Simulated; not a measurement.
# From HSE06 to G0W0: WSO (2H monolayer (Janus))

Aim: the quasiparticle gap of WSO (2H monolayer (Janus)), starting from HSE06.

Method: HSE06, then G0W0 on it, plane waves, PAW, in the unnamed code.

### Step 1. Starting point

The cell holds 3 atoms: 1 W, 1 O and 1 S. Its edges and angles: a = 3.005 Å, b = 3.005 Å, c = 28.800 Å, α = 90.0°, β = 90.0°, γ = 120.0°. Vacuum lies along c.

The structure was relaxed with PBE. The runs that relaxed it are not among those shown. Spin-orbit coupling is left out unless a step names it. The Coulomb interaction is cut off across the vacuum.

### Step 2. HSE06 levels on the mesh and at the corners of the zone

The screened hybrid is the usual rung above semilocal functionals: a quarter of exact exchange, cut off beyond a few ångström.

This step: DFT, HSE06, plane waves, PAW; PAW set soft_1.

File input.yaml:

```yaml
crystal:
  lattice:
    - [3.0054232082, 0.0, 0.0]
    - [-1.5027116041, 2.6027728474, 0.0]
    - [0.0, 0.0, 28.8]
  atoms:
    - { symbol: W, position: [0.3333333333, 0.6666666667, 0.5081420806] }
    - { symbol: O, position: [0.6666666667, 0.3333333333, 0.5486219072] }
    - { symbol: S, position: [0.6666666667, 0.3333333333, 0.4513780928] }
  periodic: [true, true, false]
kpoints:
  mp_grid: { grid: [6, 6, 1] }
  band_path:
    path:
      - [0.0, 0.0, 0.0]
      - [0.5, 0.0, 0.0]
      - [0.3333333333, 0.3333333333, 0.0]
      - [0.05, 0.0, 0.0]
    npoints: 1
hamiltonian:
  xc: hse06
  pseudopotentials: { kind: paw, paw: { folder: soft_1 } }
scf:
  occupations: { method: fixed }
  n_extra_bands: 5
  convergence: { dr2_threshold: 1.0e-10 }
output:
  eigenvalues: true
  write_density: true
  write_potential: true
  elf: true
  volumetric_format: npy
```

Run with:

```sh
$ dft run input.yaml --threads 4 --pin off --max-ram 17510MiB --backend cpu --events-out ev --progress --plain --runs-dir out
```

Numbers of over 12 decimals in the logs are rounded to 6 here.

Output:

```text
scf.n_extra_bands = 5 over 13 filled bands (N_el = 26.0): the run solves 18 bands
Engine: dft, x86_64-unknown-linux-gnu
Pseudopotentials: kind: paw
Pseudopotential: W, paw, valence charge 14, recommended cutoff 420 eV (normal), soft_1/W.paw
Pseudopotential: O, paw, valence charge 6, recommended cutoff 420 eV (normal), soft_1/O.paw
Pseudopotential: S, paw, valence charge 6, recommended cutoff 420 eV (normal), soft_1/S.paw
Functional definition: HSE06
  parameter a = 0.25
  parameter omega = 0.11/bohr
  exchange = pbe_x - a*pbe_x_sr(omega) + a*exact_x_sr(omega)
  correlation = pbe_c
davidson cushion auto → on  (no smearing: the cushion is to keep the highest requested band from converging to the state above it; pin scf.eigensolver.cushion to override)
Crystal: 3 atoms, lattice volume = 225.286 Å³
Basis set: ecut = 420 eV, 4249 PW (Γ)
Bands: 18, of which v1, the nominal top of the filled ones, is band 13 counted from 1 (12 counted from 0)
Symmetry: 6 space group operations
Space group: P3m1 (ITA 156), of the structure as read, at distance tolerance 6.1e-5 Å
k-points: 7 of 36 (time reversal used)
Non-local potential: W, projectors of the file, l = 0: 3, l = 1: 2, l = 2: 2, l = 3: 1
Non-local potential: O, projectors of the file, l = 0: 2, l = 1: 2, l = 2: 1
Non-local potential: S, projectors of the file, l = 0: 2, l = 1: 2, l = 2: 1
PAW form: soft (Blöchl's): semilocal exchange-correlation on the pseudo side does not see the compensation charge
PAW frozen core: W, regenerated for the run's functional, and the local potential with it (the file was generated under x = pbe(κ = 0.804, μ = 0.219515), c = pbe(β = 0.066725))
PAW frozen core: O, regenerated for the run's functional, and the local potential with it (the file was generated under x = pbe(κ = 0.804, μ = 0.219515), c = pbe(β = 0.066725))
PAW frozen core: S, regenerated for the run's functional, and the local potential with it (the file was generated under x = pbe(κ = 0.804, μ = 0.219515), c = pbe(β = 0.066725))
PAW one-centre angular grid: W, 590 points (default); XC on 64 Gauss nodes
PAW one-centre angular grid: O, 110 points (default); XC on 96 Gauss nodes
PAW one-centre angular grid: S, 110 points (default); XC on 64 Gauss nodes
Initial density: superposition of atomic densities (neutral atoms: chi_scale 0, normalization atom)
Initial wavefunctions: pseudopotential atomic-orbital guess
Functional: x = pbe(κ = 0.804, μ = 0.219515), c = pbe(β = 0.066725), warm-up for x = pbe(κ = 0.804, μ = 0.219515) + 0.25 (exact − pbe) at short range (hse, ω = 0.207870 Å⁻¹), c = pbe(β = 0.066725); HSE06 as pw.x's `hse` composes it (authors' and Libxc's form: `xc: wpbeh`)
iter 1 solved again at ethr=2.86e-2 eV; its pass at ethr=1.00e-1 eV (dr2=7.44e0 eV) is discarded
SCF iter   1: F=—  HF=-11858.441401 eV  |F-HF|=—  |Δ(HF+E_count)|=         —  Δρ=5.24e-2  dr2=7.40e0  ethr=2.86e-2  ⟨swp⟩=2.1  Hψ=675  notcnv=0
preconditioner: auto → none  [insulator: Δε(μ)=2.206 eV  Ē_g=11.789 eV  n_scr=16 (ndim 8)  ℏωp=10.5 eV  f_vac=0.775]
SCF iter   2: F=—  HF=-11860.321494 eV  |F-HF|=—  |Δ(HF+E_count)|=    1.88e0  Δρ=8.86e-2  dr2=4.25e1  ethr=2.84e-2  ⟨swp⟩=5.1  Hψ=371  notcnv=0  defer=5  recentre
SCF iter   3: F=—  HF=-11857.550059 eV  |F-HF|=—  |Δ(HF+E_count)|=    2.77e0  Δρ=2.92e-2  dr2=5.84e0  ethr=2.84e-2  ⟨swp⟩=4.3  Hψ=376  notcnv=0  defer=1
iter 4 solved again at ethr=1.70e-3 eV; its pass at ethr=2.25e-2 eV (dr2=4.42e-1 eV) is discarded
SCF iter   4: F=—  HF=-11856.850753 eV  |F-HF|=—  |Δ(HF+E_count)|=   6.99e-1  Δρ=1.32e-2  dr2=4.36e-1  ethr=1.70e-3  ⟨swp⟩=3.3  Hψ=584  notcnv=0  defer=4
SCF iter   5: F=—  HF=-11856.784679 eV  |F-HF|=—  |Δ(HF+E_count)|=   6.61e-2  Δρ=7.77e-3  dr2=4.74e-2  ethr=1.68e-3  ⟨swp⟩=3.4  Hψ=310  notcnv=0
SCF iter   6: F=—  HF=-11856.780325 eV  |F-HF|=—  |Δ(HF+E_count)|=   4.35e-3  Δρ=8.03e-4  dr2=5.35e-3  ethr=1.82e-4  ⟨swp⟩=3.7  Hψ=350  notcnv=0  defer=1
SCF iter   7: F=—  HF=-11856.779784 eV  |F-HF|=—  |Δ(HF+E_count)|=   5.40e-4  Δρ=5.08e-4  dr2=1.39e-3  ethr=2.06e-5  ⟨swp⟩=3.1  Hψ=289  notcnv=0  defer=2
SCF iter   8: F=-11856.779597 eV  HF=-11856.779634 eV  |F-HF|=3.65e-5  |Δ(HF+E_count)|=   1.51e-4  Δρ=1.11e-4  dr2=4.45e-5  ethr=5.35e-6  ⟨swp⟩=3.3  Hψ=309  notcnv=0  defer=2
SCF 1 stopped early in 8 iterations: F = -11856.779597 eV  dr2 = 4.45e-5
  greatest PAW one-centre occupation: 0.999 electrons in one spin orbital (limit 2), on the W atom at site 0 (counted from 0), in its partial waves of l = 0
Initial density: handed on by an earlier stage of this run
Initial wavefunctions: those handed on with the density
Functional: x = pbe(κ = 0.804, μ = 0.219515) + 0.25 (exact − pbe) at short range (hse, ω = 0.207870 Å⁻¹), c = pbe(β = 0.066725); HSE06 as pw.x's `hse` composes it (authors' and Libxc's form: `xc: wpbeh`)
Exchange kernel: α = 0.2500, screened, ω = 0.2079 Å⁻¹, Wigner–Seitz truncation, v(0) = 1042.7412 eV·Å³, q-mesh 6×6×1, nearest image of the exchange supercell L = 18.03 Å, pair-density grid 15×15×135, without the augmentation charges, whose exchange is taken in its separable form by FFT convolution over the k-point mesh (sized by the pseudopotential files, 18×18×200 at the most), smooth part of the exact exchange by density-matrix convolution
Frozen-core exchange: fock
[...]
preconditioner: auto → none  [insulator: Δε(μ)=2.247 eV  Ē_g=12.483 eV  n_scr=16 (ndim 8)  ℏωp=10.5 eV  f_vac=0.784]
[...]
SCF iter   8: F=—  HF=-11857.797677 eV  |F-HF|=—  |Δ(HF+E_count)|=   2.96e-5  Δρ=9.20e-5  dr2=3.45e-5  ethr=6.30e-8  ⟨swp⟩=4.4  Hψ=366  notcnv=0  defer=5
SCF iter   9: F=-11857.797671 eV  HF=-11857.797671 eV  |F-HF|=5.05e-8  |Δ(HF+E_count)|=   5.62e-6  Δρ=2.49e-6  dr2=1.24e-6  ethr=6.30e-8  ⟨swp⟩=3.1  Hψ=330  notcnv=0
SCF 2 stopped early in 9 iterations: F = -11857.797671 eV  dr2 = 1.24e-6
  greatest PAW one-centre occupation: 1.000 electrons in one spin orbital (limit 2), on the W atom at site 0 (counted from 0), in its partial waves of l = 0
hybrid outer 1: dexx = +8.993e-3 eV, tail = 1.49e-5 eV
Exchange kernel: α = 0.2500, screened, ω = 0.2079 Å⁻¹, Wigner–Seitz truncation, v(0) = 1042.7412 eV·Å³, q-mesh 6×6×1, nearest image of the exchange supercell L = 18.03 Å, pair-density grid 15×15×135, without the augmentation charges, whose exchange is taken in its separable form by FFT convolution over the k-point mesh (sized by the pseudopotential files, 18×18×200 at the most), smooth part of the exact exchange by density-matrix convolution
Frozen-core exchange: fock
SCF iter   1: F=—  HF=-11857.797653 eV  |F-HF|=—  |Δ(HF+E_count)|=         —  Δρ=2.50e-5  dr2=1.07e-6  ethr=2.86e-7  ⟨swp⟩=3.6  Hψ=309  notcnv=0
preconditioner: auto → none  [insulator: Δε(μ)=2.139 eV  Ē_g=12.376 eV  n_scr=16 (ndim 8)  ℏωp=10.5 eV  f_vac=0.785]
SCF iter   2: F=—  HF=-11857.797653 eV  |F-HF|=—  |Δ(HF+E_count)|=   5.61e-8  Δρ=1.21e-5  dr2=1.77e-7  ethr=3.17e-9  ⟨swp⟩=4.7  Hψ=391  notcnv=0  defer=2
SCF iter   3: F=—  HF=-11857.797653 eV  |F-HF|=—  |Δ(HF+E_count)|=   2.45e-7  Δρ=4.95e-6  dr2=3.45e-7  ethr=5.24e-10  ⟨swp⟩=4.6  Hψ=403  notcnv=0  defer=3
SCF iter   4: F=—  HF=-11857.797653 eV  |F-HF|=—  |Δ(HF+E_count)|=   3.94e-8  Δρ=2.47e-6  dr2=7.93e-8  ethr=5.24e-10  ⟨swp⟩=4.3  Hψ=352  notcnv=0  defer=1
iter 5 solved again at ethr=1.64e-11 eV; its pass at ethr=2.82e-10 eV (dr2=4.27e-9 eV) is discarded
SCF iter   5: F=—  HF=-11857.797653 eV  |F-HF|=—  |Δ(HF+E_count)|=   8.96e-9  Δρ=5.20e-7  dr2=4.82e-9  ethr=1.64e-11  ⟨swp⟩=3.9  Hψ=618  notcnv=0
eigensolver tolerance schedule: the retry pair's looser diagonalisation over-reported the residual by 0.12 of it (diagonalisation noise at 0.13 of the residual, at the tolerance the schedule requests for it); recorded, not acted on — ethr = c·dr2/N_el stays at c = 1.0e-1
SCF iter   6: F=—  HF=-11857.797653 eV  |F-HF|=—  |Δ(HF+E_count)|=   5.63e-9  Δρ=8.23e-7  dr2=3.56e-9  ethr=1.47e-11  ⟨swp⟩=3.9  Hψ=369  notcnv=0  defer=6
SCF iter   7: F=-11857.797653 eV  HF=-11857.797653 eV  |F-HF|=0.00e0  |Δ(HF+E_count)|=  5.11e-10  Δρ=1.14e-7  dr2=5.35e-11  ethr=1.31e-11  ⟨swp⟩=3.7  Hψ=310  notcnv=0  defer=2
SCF 3 converged in 7 iterations: F = -11857.797653 eV  dr2 = 5.35e-11
hybrid outer 2: dexx = +3.296e-7 eV, tail = 6.77e-9 eV, Δε = 1.11e-3 eV (about 2.29e-5 eV left of the loop's levels)
NSCF: frozen V_eff on 4 k-points
WARN: The output density's exchange-correlation potential varies sharply where the density is thin. Do not read a vacuum level from v_tot or v_xc, or from such a field of the output density. On a cell that repeats whose density bears no net charge and no dipole along the vacuum's axis use v_es (v_loc + v_h of the components); under efield.dipole_correction with no amplitude use v_es + v_field, which holds any externa [...]
hybrid SCF converged: 2 outer / 16 inner (+8 warm-up), last move |dexx| = 3.30e-7 eV, tail = 6.77e-9 eV
Stability not checked: this state was not tested for a lower state beside it, because the functional holds exact exchange (a hybrid, or Hartree-Fock), whose exchange loop this test does not read (fock_operator; see scf.lower_state_search)
Free energy (F): -11857.797653 eV
Frozen-core exchange: fock
Harris-Foulkes:  -11857.797653 eV  (|F-HF|=0.00e0)
Internal energy: -11857.797653 eV  (E = F + TS)
E sigma→0 (E₀):  -11857.797653 eV
Fermi energy:    -6.146556 eV
--- Per-component energies (eV) ---
  E_band       = -707.382520
  E_kinetic    = 693.149221
  E_local      = -47810.642366  (includes V_loc(G=0)·N_el)
  E_nonlocal   = 61.232416
  E_hartree    = 23506.926572
  E_xc         = -341.375649
  E_vxc        = -322.306804  (∫ρ·V_xc dr)
  E_exx        = -70.958552  (= α·E_x^exact, valence–valence)
  E_paw        = -9363.197316  (= ΣΔE_a)
  E_vpaw       = -200.752147  (= ΣTr[D̂ρ^β])
  E_aug_tail   = 0.000880  (compensation charges beyond the density's cutoff)
  E_ewald      = 21470.110490
  E_core_change = -3.043347  (= ΣΔE_core)
  E_smearing   = -0.000000  (= −TS)
  E_closure    = 0.000000  (closes the sum)
  Σ components = -11857.797653   (vs F -11857.797653, Δ=1.82e-12)
--- Band table (eV; the first three rows and the last of 7) ---
  k-point 0: bands = [... 9 lower, -10.1304, -8.6100, -8.6100, -6.1466, -3.0255, -3.0255, -2.4412, -2.4412, ... 1 higher]
  k-point 1: bands = [... 9 lower, -10.4610, -9.3187, -8.9507, -6.8169, -3.3789, -3.1127, -2.6764, -1.7603, ... 1 higher]
  k-point 2: bands = [... 9 lower, -11.7934, -9.5950, -8.9725, -7.8925, -3.2996, -2.8920, -1.8995, -0.7444, ... 1 higher]
  k-point 6: bands = [... 9 lower, -11.9388, -10.9501, -9.8824, -7.1425, -4.0073, -2.1376, -1.2024, -0.3114, ... 1 higher]
  the weakly bound empty levels are not read free of the cell's end (exact_exchange)
```

The job ended after 26 s (4 threads of Intel Xeon 6975P-C (Granite Rapids), shared host; peak memory 2.5 GiB; 92 s of CPU time).

This step gave:

```yaml
gap: 2.139 eV
valence_top_at: Γ
conduction_bottom_at: K
least_direct_gap: 3.117 eV
cell_height: 28.80 Å
thickness_between_outer_atoms: 2.801 Å
ionisation_potential_top_face: 7.079 eV
electron_affinity_top_face: 4.940 eV
exact_exchange_fraction: 0.25
```

The gap is indirect, with the least direct gap 0.98 eV higher.

Valence density in the ca plane at fractional y = 0.333, with atoms of O and S within 0.2 Å of it. It is the smooth field of the valence electrons, not physical close to the nuclei.

Ten steps, logarithmic in the rise over the least value, from '0' (0.0 e/Å³) to '9' (6.8 e/Å³), each cell a mean:
```
00000000000013455544445654200000000000000000
00000000000024555654347986310000000000000000
00000000000024653554358997410000000000000000
00000000000024555654347886310000000000000000
00000000000012455544445553100000000000000000
00000000000001233444554321000000000000000000
00000000000001123335654211000000000000000000
00000000000001234444554332000000000000000000
```
Columns run along c (16.0 Å, from fractional 0.25 to 0.81 of the cell), rows up along a (3.0 Å). Atoms in or near the plane, at fractional coordinates: O at (0.55, 0.67), S at (0.45, 0.67).

Electrostatic potential energy in the ca plane at fractional y = 0.333, with atoms of O and S within 0.2 Å of it. With pseudopotentials it is smooth inside the atoms' cores, unlike the true potential.

Ten even steps from '0' (-43 eV) to '9' (1 eV), each cell a mean:
```
99999999999998632577677679999999999999999999
99999999999997200057773005999999999999999999
99999999999997101047871003999999999999999999
99999999999997300057774016999999999999999999
99999999999998743576667779999999999999999999
99999999999999888775346899999999999999999999
99999999999999988864235799999999999999999999
99999999999999887775446899999999999999999999
```
Columns run along c (16.0 Å, from fractional 0.25 to 0.81 of the cell; values clipped at the 3rd and 97th percentile), rows up along a (3.0 Å). Atoms in or near the plane, at fractional coordinates: O at (0.55, 0.67), S at (0.45, 0.67).

[end of part 1 of 2]

[Paths, hosts, dates, memory and timing lines, banners, echoed tables and standing remarks are left out of the program output.]

[Logs are printed without paths, hosts, clocks, repeated set-up lines and the standing remarks that a program may print on its own settings, such as how far it seeks lower states.]

[Runs of the session that timed out or met a known fault of the program may be left out.]

[Cells called generated may have been cut or substituted from an entry of the Crystallography Open Database or the Materials Project.]

[Hosts, paths, dates, database ids (printed as entryN), source tags and the programs' standing remarks are cut or masked in the printed files.]
